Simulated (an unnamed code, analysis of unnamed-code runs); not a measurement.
# Migration in Li4TeO5 (P-1): Li_i by the interstitialcy path, charge 0

Aim: the barrier of one jump in Li4TeO5 (P-1) at charge 0: Li_i by the interstitialcy path. The model is a cell of 60 host atoms with 1 Li put in; Li is the atom that moves.

Program: the unnamed code. Level of theory: plane-wave PAW DFT, PBEsol; nudged elastic band between two relaxed defect structures. Results are calculated unless marked as measured.

### Step 1. The structure

The cell holds 61 atoms: 25 Li, 6 Te and 30 O. Cell: a = 10.479 Å, b = 7.972 Å, c = 7.763 Å, α = 93.6°, β = 110.7°, γ = 111.7°. It derives from Li4TeO5 (space group P-1). Nearest the centre at fractional (0.209, 0.245, 0.995): Li13 at 0.92 Å, Li61 at 0.92 Å, O34 at 1.74 Å, O46 at 1.82 Å, O43 at 1.93 Å, Te28 at 2.42 Å, Li2 at 2.48 Å, O40 at 2.52 Å.

The cell's shortest repeat is 7.8 Å.

### Step 2. Relaxation of the start point, charge 0

The ends come first: from an unrelaxed start the top is counted from too high an energy, and the barrier comes out too low. Small random displacements break the symmetry of the ideal sites, so that the defect can distort if it gains by it. The cell holds an odd number of electrons, so the run is spin-polarised with the moment held at 1 μB.

q0_M1.start/input.yaml reads:

```yaml
crystal:
  lattice:
    - [9.17517823, 5.06309086, 0.00170529]
    - [-6.15626218, 5.06493119, 0.00225264]
    - [-1.61748691, -2.74512283, 7.07911415]
  atoms:
    - { symbol: Li, position: [0.07568669, 0.72746603, 0.31795695] }
    - { symbol: Li, position: [0.40902002, 0.3941327, 0.31795695] }
    - { symbol: Li, position: [0.74235335, 0.06079937, 0.31795695] }
    - { symbol: Li, position: [0.25764665, 0.93920063, 0.68204305] }
    - { symbol: Li, position: [0.59097998, 0.6058673, 0.68204305] }
    - { symbol: Li, position: [0.92431331, 0.27253397, 0.68204305] }
    - { symbol: Li, position: [0.0, 0.0, 0.5] }
    - { symbol: Li, position: [0.33333333, 0.66666667, 0.5] }
    - { symbol: Li, position: [0.66666667, 0.33333333, 0.5] }
    - { symbol: Li, position: [0.16666667, 0.83333333, 0.0] }
    - { symbol: Li, position: [0.5, 0.5, 0.0] }
    - { symbol: Li, position: [0.83333333, 0.16666667, 0.0] }
    - { symbol: Li, position: [0.20688351, 0.18622399, 0.88762303] }
    - { symbol: Li, position: [0.54021685, 0.85289065, 0.88762303] }
    - { symbol: Li, position: [0.87355018, 0.51955732, 0.88762303] }
    - { symbol: Li, position: [0.12644982, 0.48044268, 0.11237697] }
    - { symbol: Li, position: [0.45978315, 0.14710935, 0.11237697] }
    - { symbol: Li, position: [0.79311649, 0.81377601, 0.11237697] }
    - { symbol: Li, position: [0.30315146, 0.31033729, 0.60401838] }
    - { symbol: Li, position: [0.6364848, 0.97700396, 0.60401838] }
    - { symbol: Li, position: [0.96981813, 0.64367062, 0.60401838] }
    - { symbol: Li, position: [0.03018187, 0.35632938, 0.39598162] }
    - { symbol: Li, position: [0.3635152, 0.02299604, 0.39598162] }
    - { symbol: Li, position: [0.69684854, 0.68966271, 0.39598162] }
    - { symbol: Te, position: [0.22673729, 0.56237952, 0.78791161] }
    - { symbol: Te, position: [0.56007062, 0.22904618, 0.78791161] }
    - { symbol: Te, position: [0.89340396, 0.89571285, 0.78791161] }
    - { symbol: Te, position: [0.10659604, 0.10428715, 0.21208839] }
    - { symbol: Te, position: [0.43992938, 0.77095382, 0.21208839] }
    - { symbol: Te, position: [0.77326271, 0.43762048, 0.21208839] }
    - { symbol: O, position: [0.06128058, 0.54787659, 0.84708533] }
    - { symbol: O, position: [0.39461391, 0.21454325, 0.84708533] }
    - { symbol: O, position: [0.72794725, 0.88120992, 0.84708533] }
    - { symbol: O, position: [0.27205275, 0.11879008, 0.15291467] }
    - { symbol: O, position: [0.60538609, 0.78545675, 0.15291467] }
    - { symbol: O, position: [0.93871942, 0.45212341, 0.15291467] }
    - { symbol: O, position: [0.20461279, 0.35858565, 0.33100694] }
    - { symbol: O, position: [0.53794612, 0.02525232, 0.33100694] }
    - { symbol: O, position: [0.87127946, 0.69191899, 0.33100694] }
    - { symbol: O, position: [0.12872054, 0.30808101, 0.66899306] }
    - { symbol: O, position: [0.46205388, 0.97474768, 0.66899306] }
    - { symbol: O, position: [0.79538721, 0.64141435, 0.66899306] }
    - { symbol: O, position: [0.32101236, 0.50871842, 0.04447217] }
    - { symbol: O, position: [0.65434569, 0.17538508, 0.04447217] }
    - { symbol: O, position: [0.98767903, 0.84205175, 0.04447217] }
    - { symbol: O, position: [0.01232097, 0.15794825, 0.95552783] }
    - { symbol: O, position: [0.34565431, 0.82461492, 0.95552783] }
    - { symbol: O, position: [0.67898764, 0.49128158, 0.95552783] }
    - { symbol: O, position: [0.07015601, 0.92048342, 0.75039732] }
    - { symbol: O, position: [0.40348934, 0.58715009, 0.75039732] }
    - { symbol: O, position: [0.73682268, 0.25381676, 0.75039732] }
    - { symbol: O, position: [0.26317732, 0.74618324, 0.24960268] }
    - { symbol: O, position: [0.59651066, 0.41284991, 0.24960268] }
    - { symbol: O, position: [0.92984399, 0.07951658, 0.24960268] }
    - { symbol: O, position: [0.17335754, 0.00949791, 0.42842845] }
    - { symbol: O, position: [0.50669088, 0.67616458, 0.42842845] }
    - { symbol: O, position: [0.84002421, 0.34283124, 0.42842845] }
    - { symbol: O, position: [0.15997579, 0.65716876, 0.57157155] }
    - { symbol: O, position: [0.49330912, 0.32383542, 0.57157155] }
    - { symbol: O, position: [0.82664246, 0.99050209, 0.57157155] }
    - { symbol: Li, position: [0.210177, 0.302898, 0.10287] }
basis:
  ecutwfc: 420
  xc_grid: 2
hamiltonian:
  xc: pbesol
kpoints:
  mp_grid: { grid: [1, 1, 1] }
magnetization:
  spin_polarized: true
  initial_magnetization: 1
  spin_locking: { lock_magnetization: hard }
scf:
  occupations: { method: fixed }
  max_iter: 80
output:
  forces: true
relax:
  f_tol: 0.02
  max_steps: 70
  random_displacement: { amplitude: 0.03, seed: 4312 }
```

The run is started by

```console
> dft run input.yaml --threads 4 --pin off --max-ram 7536MiB --backend cpu --events-out ev --progress --plain --runs-dir out
```

Numbers of over 12 decimals in the logs are rounded to 6 here.

Output:

```text
[... repeated set-up lines and file paths are left out, and long positions are rounded to six places ...]
The last accepted step is kept in <dir> (removed where the run ends without a failure and the disk answers)
Engine: dft, aarch64-unknown-linux-gnu
Pseudopotentials: kind: paw
Pseudopotential: Li, paw, valence charge 3, recommended cutoff 420 eV (normal), Li.paw
Pseudopotential: Te, paw, valence charge 16, recommended cutoff 420 eV (normal), Te.paw
Pseudopotential: O, paw, valence charge 6, recommended cutoff 420 eV (normal), O.paw
Functional definition: PBEsol
  exchange = pbesol_x
  correlation = pbesol_c
Crystal: 61 atoms, lattice volume = 549.713 Å³
Basis set: ecut = 420 eV, 10749 PW (Γ), exchange–correlation on 144×108×108 points (8 copies of the dense FFT grid, shifted against one another)
Bands: 237, of which v1, the nominal top of the filled ones, is band 176 counted from 1 (175 counted from 0)
Symmetry: 1 space group operations
k-points: 1
Non-local potential: Li, projectors of the file, l = 0: 3, l = 1: 2, l = 2: 1
Non-local potential: Te, projectors of the file, l = 0: 2, l = 1: 2, l = 2: 2, l = 3: 2
Non-local potential: O, projectors of the file, l = 0: 2, l = 1: 2, l = 2: 1
PAW form: soft (Blöchl's): semilocal exchange-correlation on the pseudo side does not see the compensation charge
PAW frozen core: Te, regenerated for the run's functional, and the local potential with it (the file was generated under x = pbe(κ = 0.804, μ = 0.219515), c = pbe(β = 0.066725))
PAW frozen core: O, regenerated for the run's functional, and the local potential with it (the file was generated under x = pbe(κ = 0.804, μ = 0.219515), c = pbe(β = 0.066725))
PAW one-centre angular grid: Li, 110 points (default); XC on 64 Gauss nodes
PAW one-centre angular grid: Te, 590 points (default); XC on 64 Gauss nodes
PAW one-centre angular grid: O, 110 points (default); XC on 64 Gauss nodes
Initial density: superposition of atomic densities (chi_scale 0.1, normalization cell, long waves kept (reshape's long-wave potential 0.23 eV rms))
Starting moments: Σ|m| = 1 μB on 61 of 61 sites
Initial wavefunctions: pseudopotential atomic-orbital guess
Functional: x = pbesol(κ = 0.804, μ = 0.123457), c = pbesol(β = 0.046)
SCF iter   1: F=—  HF=-63350.692949 eV  |F-HF|=—  |Δ(HF+E_count)|=         —  Δρ=4.13e-2 (↑3.95e-2 ↓4.13e-2)  dr2=4.52e1  dr2_m=1.15e-1  M=1.000 μB ∫|m|=1.025 μB  β_m=0.30  ethr=3.10e-3  ⟨swp⟩=5.0  Hψ=1436  notcnv=0  defer=114
preconditioner: auto → Resta (q_TF=auto, 2.532 Å⁻¹)  ε∞=3.3  [insulator: Δε(μ)=0.953 eV  Ē_g=16.129 eV  n_scr=144 (ndim 8)  ℏωp=24.6 eV  f_vac=0.000  ε∞_Penn≈3.3]
spin=Collinear: Resta preconditioning applied to the charge; magnetization (m = ρ↑ − ρ↓) channel mixes plain (no charge-response kernel on spin).
SCF iter   2: F=—  HF=-63342.191302 eV  |F-HF|=—  |Δ(HF+E_count)|=    8.50e0  Δρ=2.69e-2 (↑2.49e-2 ↓2.69e-2)  dr2=1.60e1  dr2_m=3.26e-2  M=1.000 μB ∫|m|=1.032 μB  β_m=0.49  ethr=3.10e-3  ⟨swp⟩=2.0  Hψ=632  notcnv=0  defer=114
SCF iter   3: F=—  HF=-63337.979657 eV  |F-HF|=—  |Δ(HF+E_count)|=    4.21e0  Δρ=8.99e-3 (↑8.23e-3 ↓8.99e-3)  dr2=1.36e0  dr2_m=2.74e-3  M=1.000 μB ∫|m|=1.062 μB  β_m=0.55  ethr=3.10e-3  ⟨swp⟩=3.0  Hψ=668  notcnv=0  defer=115
SCF iter   4: F=—  HF=-63337.756739 eV  |F-HF|=—  |Δ(HF+E_count)|=   2.23e-1  Δρ=3.08e-3 (↑3.05e-3 ↓3.08e-3)  dr2=1.66e-1  dr2_m=2.72e-4  M=1.000 μB ∫|m|=1.074 μB  β_m=0.57  ethr=3.88e-4  ⟨swp⟩=3.5  Hψ=711  notcnv=0  defer=119
SCF iter   5: F=—  HF=-63337.747892 eV  |F-HF|=—  |Δ(HF+E_count)|=   8.85e-3  Δρ=1.15e-3 (↑1.13e-3 ↓1.15e-3)  dr2=2.93e-2  dr2_m=3.50e-5  M=1.000 μB ∫|m|=1.077 μB  β_m=0.65  ethr=4.73e-5  ⟨swp⟩=2.0  Hψ=601  notcnv=0  defer=119
SCF iter   6: F=—  HF=-63337.750803 eV  |F-HF|=—  |Δ(HF+E_count)|=   2.91e-3  Δρ=5.00e-4 (↑4.99e-4 ↓5.00e-4)  dr2=4.72e-3  dr2_m=3.06e-6  M=1.000 μB ∫|m|=1.080 μB  β_m=0.61  ethr=8.35e-6  ⟨swp⟩=2.0  Hψ=587  notcnv=0  defer=119
SCF iter   7: F=—  HF=-63337.750654 eV  |F-HF|=—  |Δ(HF+E_count)|=   1.50e-4  Δρ=1.68e-4 (↑1.64e-4 ↓1.68e-4)  dr2=4.13e-4  dr2_m=6.27e-7  M=1.000 μB ∫|m|=1.080 μB  β_m=0.67  ethr=1.34e-6  ⟨swp⟩=2.0  Hψ=661  notcnv=0  defer=119
SCF iter   8: F=—  HF=-63337.750836 eV  |F-HF|=—  |Δ(HF+E_count)|=   1.82e-4  Δρ=5.69e-5 (↑5.59e-5 ↓5.69e-5)  dr2=5.20e-5  dr2_m=2.74e-7  M=1.000 μB ∫|m|=1.080 μB  β_m=0.68  ethr=1.18e-7  ⟨swp⟩=2.0  Hψ=602  notcnv=0  defer=119
SCF iter   9: F=—  HF=-63337.750856 eV  |F-HF|=—  |Δ(HF+E_count)|=   2.03e-5  Δρ=2.54e-5 (↑2.50e-5 ↓2.54e-5)  dr2=1.15e-5  dr2_m=1.38e-8  M=1.000 μB ∫|m|=1.080 μB  β_m=0.64  ethr=2.85e-9  ⟨swp⟩=4.0  Hψ=1329  notcnv=0
SCF iter  10: F=-63337.750856 eV  HF=-63337.750856 eV  |F-HF|=5.20e-7  |Δ(HF+E_count)|=   2.76e-7  Δρ=9.42e-6 (↑9.42e-6 ↓9.27e-6)  dr2=1.63e-6  dr2_m=8.83e-9  M=1.000 μB ∫|m|=1.080 μB  ethr=2.85e-9  ⟨swp⟩=3.0  Hψ=1074  notcnv=0
SCF 1 converged in 10 iterations: F = -63337.750856 eV  dr2 = 1.63e-6
  greatest PAW one-centre occupation: 1.001 electrons in one spin orbital (limit 2), on the Li atom at site 60 (counted from 0), in its partial waves of l = 0
relax step   1: F+E_penalty+E_count = -63337.75085569 eV  Δ(F+E_penalty+E_count) = +0.000e0 eV  max|allowed force component| = 8.527e0 eV/Å  Δτ_max = 0.0000 Å  (10 SCF iters, dr2 threshold 1.00e-5 eV, accepted)
[... the SCF cycles and remarks between the steps are left out from here to the last step ...]
relax step   2: F+E_penalty+E_count = -63339.70626846 eV  Δ(F+E_penalty+E_count) = -1.955e0 eV  max|allowed force component| = 1.994e0 eV/Å  Δτ_max = 0.1555 Å  (7 SCF iters, dr2 threshold 1.00e-4 eV, accepted)
relax step   3: F+E_penalty+E_count = -63340.20444738 eV  Δ(F+E_penalty+E_count) = -4.982e-1 eV  max|allowed force component| = 7.604e-1 eV/Å  Δτ_max = 0.1410 Å  (6 SCF iters, dr2 threshold 1.00e-4 eV, accepted)
relax step   4: F+E_penalty+E_count = -63340.47454640 eV  Δ(F+E_penalty+E_count) = -2.701e-1 eV  max|allowed force component| = 2.938e-1 eV/Å  Δτ_max = 0.2000 Å  (7 SCF iters, dr2 threshold 3.61e-5 eV, accepted)
relax step   5: F+E_penalty+E_count = -63340.51374905 eV  Δ(F+E_penalty+E_count) = -3.920e-2 eV  max|allowed force component| = 2.025e-1 eV/Å  Δτ_max = 0.2000 Å  (7 SCF iters, dr2 threshold 1.26e-5 eV, accepted)
relax step   6: F+E_penalty+E_count = -63340.52251320 eV  Δ(F+E_penalty+E_count) = -8.764e-3 eV  max|allowed force component| = 1.401e-1 eV/Å  Δτ_max = 0.2000 Å  (7 SCF iters, dr2 threshold 6.12e-6 eV, accepted)
[...]
relax step  10: F+E_penalty+E_count = -63340.60069137 eV  Δ(F+E_penalty+E_count) = -4.303e-2 eV  max|allowed force component| = 1.834e-1 eV/Å  Δτ_max = 0.1464 Å  (7 SCF iters, dr2 threshold 3.08e-6 eV, accepted)
relax step  11: F+E_penalty+E_count = -63340.70380944 eV  Δ(F+E_penalty+E_count) = -1.031e-1 eV  max|allowed force component| = 2.814e-1 eV/Å  Δτ_max = 0.1953 Å  (7 SCF iters, dr2 threshold 3.36e-5 eV, accepted)
relax step  12: F+E_penalty+E_count = -63340.83626760 eV  Δ(F+E_penalty+E_count) = -1.325e-1 eV  max|allowed force component| = 3.356e-1 eV/Å  Δτ_max = 0.1903 Å  (6 SCF iters, dr2 threshold 7.92e-5 eV, accepted)
relax step  13: F+E_penalty+E_count = -63340.97526815 eV  Δ(F+E_penalty+E_count) = -1.390e-1 eV  max|allowed force component| = 3.436e-1 eV/Å  Δτ_max = 0.1944 Å  (6 SCF iters, dr2 threshold 1.00e-4 eV, accepted)
relax step  14: F+E_penalty+E_count = -63341.07045355 eV  Δ(F+E_penalty+E_count) = -9.519e-2 eV  max|allowed force component| = 1.117e-1 eV/Å  Δτ_max = 0.2000 Å  (7 SCF iters, dr2 threshold 1.00e-4 eV, accepted)
relax step  15: F+E_penalty+E_count = -63341.08402206 eV  Δ(F+E_penalty+E_count) = -1.357e-2 eV  max|allowed force component| = 2.507e-1 eV/Å  Δτ_max = 0.0716 Å  (8 SCF iters, dr2 threshold 1.32e-6 eV, accepted)
relax step  16: F+E_penalty+E_count = -63341.10211181 eV  Δ(F+E_penalty+E_count) = -1.809e-2 eV  max|allowed force component| = 1.591e-1 eV/Å  Δτ_max = 0.0219 Å  (7 SCF iters, dr2 threshold 6.64e-6 eV, accepted)
relax step  17: F+E_penalty+E_count = -63341.13096593 eV  Δ(F+E_penalty+E_count) = -2.885e-2 eV  max|allowed force component| = 9.424e-2 eV/Å  Δτ_max = 0.1647 Å  (7 SCF iters, dr2 threshold 1.02e-5 eV, accepted)
relax step  18: F+E_penalty+E_count = -63341.13451882 eV  Δ(F+E_penalty+E_count) = -3.553e-3 eV  max|allowed force component| = 1.178e-1 eV/Å  Δτ_max = 0.0346 Å  (7 SCF iters, dr2 threshold 3.12e-6 eV, accepted)
relax step  19: F+E_penalty+E_count = -63341.13759858 eV  Δ(F+E_penalty+E_count) = -3.080e-3 eV  max|allowed force component| = 4.821e-2 eV/Å  Δτ_max = 0.0147 Å  (7 SCF iters, dr2 threshold 4.87e-6 eV, accepted)
relax step  20: F+E_penalty+E_count = -63341.13814604 eV  Δ(F+E_penalty+E_count) = -5.475e-4 eV  max|allowed force component| = 2.710e-2 eV/Å  Δτ_max = 0.0085 Å  (7 SCF iters, accepted)
SCF iter   1: F=—  HF=-63341.138341 eV  |F-HF|=—  |Δ(HF+E_count)|=         —  Δρ=2.52e-4 (↑2.20e-4 ↓2.52e-4)  dr2=6.47e-4  dr2_m=1.80e-5  M=1.000 μB ∫|m|=1.077 μB  β_m=0.30  ethr=2.29e-6  ⟨swp⟩=2.0  Hψ=739  notcnv=0  defer=119
SCF iter   2: F=—  HF=-63341.138265 eV  |F-HF|=—  |Δ(HF+E_count)|=   7.63e-5  Δρ=1.67e-4 (↑1.50e-4 ↓1.67e-4)  dr2=2.65e-4  dr2_m=1.02e-5  M=1.000 μB ∫|m|=1.077 μB  β_m=0.53  ethr=1.84e-7  ⟨swp⟩=1.0  Hψ=490  notcnv=0  defer=112
SCF iter   3: F=—  HF=-63341.138258 eV  |F-HF|=—  |Δ(HF+E_count)|=   6.89e-6  Δρ=5.12e-5 (↑4.71e-5 ↓5.12e-5)  dr2=4.14e-5  dr2_m=9.51e-7  M=1.000 μB ∫|m|=1.077 μB  β_m=0.55  ethr=7.56e-8  ⟨swp⟩=2.0  Hψ=663  notcnv=0  defer=112
SCF iter   4: F=—  HF=-63341.138234 eV  |F-HF|=—  |Δ(HF+E_count)|=   2.39e-5  Δρ=1.26e-5 (↑1.21e-5 ↓1.26e-5)  dr2=2.68e-6  dr2_m=1.80e-8  M=1.000 μB ∫|m|=1.077 μB  β_m=0.62  ethr=1.18e-8  ⟨swp⟩=2.0  Hψ=711  notcnv=0  defer=112
SCF iter   5: F=—  HF=-63341.138234 eV  |F-HF|=—  |Δ(HF+E_count)|=   8.57e-8  Δρ=6.50e-6 (↑6.50e-6 ↓6.35e-6)  dr2=7.03e-7  dr2_m=3.27e-9  M=1.000 μB ∫|m|=1.077 μB  β_m=0.62  ethr=7.63e-10  ⟨swp⟩=2.0  Hψ=711  notcnv=0  defer=112
iter 6 did not close the SCF: its close was put off for a magnetic moment that had not settled (scf_convergence_deferred on its scf_iter line)
SCF iter   6: F=-63341.138234 eV  HF=-63341.138234 eV  |F-HF|=2.70e-8  |Δ(HF+E_count)|=   5.74e-8  Δρ=2.08e-6 (↑2.06e-6 ↓2.08e-6)  dr2=6.02e-8  dr2_m=1.07e-9  M=1.000 μB ∫|m|=1.077 μB  β_m=0.73  ethr=2.85e-11  ⟨swp⟩=2.0  Hψ=1544  notcnv=0
SCF iter   7: F=-63341.138234 eV  HF=-63341.138234 eV  |F-HF|=9.58e-9  |Δ(HF+E_count)|=   4.30e-8  Δρ=1.01e-6 (↑1.01e-6 ↓9.83e-7)  dr2=1.69e-8  dr2_m=8.03e-11  M=1.000 μB ∫|m|=1.077 μB  ethr=1.72e-11  ⟨swp⟩=2.0  Hψ=1239  notcnv=0
SCF 21 converged in 7 iterations: F = -63341.138234 eV  dr2 = 1.69e-8
relax step  21: F+E_penalty+E_count = -63341.13823415 eV  Δ(F+E_penalty+E_count) = -8.811e-5 eV  max|allowed force component| = 1.834e-2 eV/Å  Δτ_max = 0.0097 Å  (7 SCF iters, accepted)
SCF converged after 7 iterations
Stability checked in part: among states of this total moment the steps that led to this state did not find it unstable. No probe was made; neither looks for a lower state of another moment (fixed_total_moment; see scf.lower_state_search)
Magnetization: 1.0000 μB (176.0000 up, 175.0000 down)
Absolute magnetization: 1.0627 μB (∫|ρ↑−ρ↓|, with the PAW one-centre terms)
Spin contamination: 0.0002 ħ² per cell (⟨S²⟩ above its minimum at these occupations)
Per-site moments (μB) at R_I (Å): [(0.00240137, 0.843454), (0.00236867, 0.841013), (0.00240751, 0.851582), [... 58 left out ...]
Free energy (F): -63341.138234 eV
Harris-Foulkes:  -63341.138234 eV  (|F-HF|=9.58e-9)
Internal energy: -63341.138234 eV  (E = F + TS)
E sigma→0 (E₀):  -63341.138234 eV
Fermi energy:    8.971918 (↑ 8.971918, ↓ 6.182560) eV
--- Per-component energies (eV) ---
  E_band       = -3636.169573
  E_kinetic    = 6963.951144
  E_local      = -21143.401985  (includes V_loc(G=0)·N_el)
  E_nonlocal   = -1214.034263
  E_hartree    = 9633.918994
  E_xc         = -3224.308080
  E_vxc        = -3820.627978  (∫ρ·V_xc dr)
  E_paw        = -32600.570835  (= ΣΔE_a)
  E_vpaw       = -3689.966179  (= ΣTr[D̂ρ^β])
  E_aug_tail   = 0.072393  (compensation charges beyond the density's cutoff)
  E_ewald      = -21760.073130
  E_core_change = 3.307528  (= ΣΔE_core)
  E_smearing   = -0.000000  (= −TS)
  E_closure    = -0.000000  (closes the sum)
  Σ components = -63341.138234   (vs F -63341.138234, Δ=0.00e0)
--- Forces (eV/Å), atoms counted from 1 ---
  atom   1  Li    -0.00039915    -0.00048960    -0.00080383
  atom   2  Li     0.00000712    -0.00002121    -0.00032962
  [... 10 atoms left out ...]
  atom  13  Li    -0.00941294    -0.00354491     0.00185728
  [... 2 atoms left out ...]
  atom  16  Li    -0.00191858     0.00032512    -0.00094280
  [... 11 atoms left out ...]
  atom  28  Te    -0.00084993    -0.00066801    -0.00617921
  [... 3 atoms left out ...]
  atom  32  O     -0.00217834    -0.00046808     0.00085838
  [... 1 atom left out ...]
  atom  34  O     -0.00297961    -0.00178319    -0.00016349
  [... 5 atoms left out ...]
  atom  40  O      0.00685209    -0.00201964     0.00135090
  [... 2 atoms left out ...]
  atom  43  O     -0.00216346    -0.00301115     0.00327692
  [... 2 atoms left out ...]
  atom  46  O      0.00104602     0.00119335     0.00578381
  [... 14 atoms left out ...]
  atom  61  Li     0.00079335     0.00334727    -0.00808818
  max |Σ_I F_I| component: 3.81e-5 eV/Å
--- Relaxed structure (21 steps of the walk, 20 accepted, 0 SCFs on fresh bases) ---
  F+E_penalty+E_count = -63341.13823415 eV   max|allowed force component| = 1.834e-2 eV/Å
  atoms:
    - { symbol: Li, position: [0.077012, 0.726682, 0.326898] }
    - { symbol: Li, position: [0.413787, 0.397511, 0.322667] }
    [... 10 atoms left out ...]
    - { symbol: Li, position: [0.184655, 0.119008, 0.664811] }
    [... 2 atoms left out ...]
    - { symbol: Li, position: [0.126614, 0.486276, 0.122714] }
    [... 11 atoms left out ...]
    - { symbol: Te, position: [0.105011, 0.106456, 0.223220] }
    [... 3 atoms left out ...]
    - { symbol: O, position: [0.386251, 0.207508, 0.848417] }
    [... 1 atom left out ...]
    - { symbol: O, position: [0.275330, 0.124456, 0.168989] }
    [... 5 atoms left out ...]
    - { symbol: O, position: [0.130248, 0.310285, 0.674767] }
    [... 2 atoms left out ...]
    - { symbol: O, position: [0.320582, 0.507011, 0.051221] }
    [... 2 atoms left out ...]
    - { symbol: O, position: [0.015724, 0.165018, 0.965482] }
    [... 14 atoms left out ...]
    - { symbol: Li, position: [0.217792, 0.224200, -0.050838] }
```

Run time: 99 s. Hardware: 4 threads of Arm Neoverse V2, shared host; peak memory 0.97 GiB.

The steps of the relaxation:

```csv
step,energy less that of the first step (eV),largest force component (eV/Å)
1,0.0000,8.5268
2,-1.9554,1.9940
3,-2.4536,0.7604
4,-2.7237,0.2938
5,-2.7629,0.2025
6,-2.7717,0.1401
7,-2.7579,0.3239
8,-2.7927,0.0772
9,-2.8068,0.1007
10,-2.8498,0.1834
11,-2.9530,0.2814
12,-3.0854,0.3356
13,-3.2244,0.3436
14,-3.3196,0.1117
15,-3.3332,0.2507
16,-3.3513,0.1591
17,-3.3801,0.0942
18,-3.3837,0.1178
19,-3.3867,0.0482
20,-3.3873,0.0271
21,-3.3874,0.0183
```

Relaxation step 7 was tried and not accepted.

The atoms that moved most (Å, from the sites as typed, ahead of the random displacement, the mean shift of all atoms taken out):

```csv
atom,dx,dy,dz,length
Li13,0.569,0.159,-1.578,1.685
Li61,0.801,0.063,-1.089,1.354
Li7,-0.032,-0.417,-0.312,0.522
Li19,-0.105,0.445,-0.076,0.463
Li4,0.285,-0.088,0.262,0.397
Li8,-0.105,0.132,0.123,0.209
O34,-0.033,0.002,0.113,0.117
Li5,0.021,0.069,0.086,0.112
```

Neighbours of Li61 at the end:

```csv
atom,distance (Å)
O34,1.926
O46,2.045
O43,2.061
Li13,2.169
O32,2.209
O40,2.263
O49,2.324
Li17,2.732
Li2,2.779
```

Read from the output:

* free energy: -63341.1382 eV
* total moment: 1 μB
* integral of the absolute spin density: 1.063 μB
* spin contamination: 1.98e-4
* largest move from the ideal geometry of this structure, a common shift of the far atoms taken out: 1.728 Å

The relaxation gained 3.387 eV and ended with a largest force component of 0.018 eV/Å.

[end of part 1 of 5]

[Logs are printed without paths, hosts, clocks, repeated set-up lines and the standing remarks that a program may print on its own settings, such as how far it seeks lower states.]

[Hosts, paths, dates, database ids (printed as entryN), source tags and the programs' standing remarks are cut or masked in the printed files.]
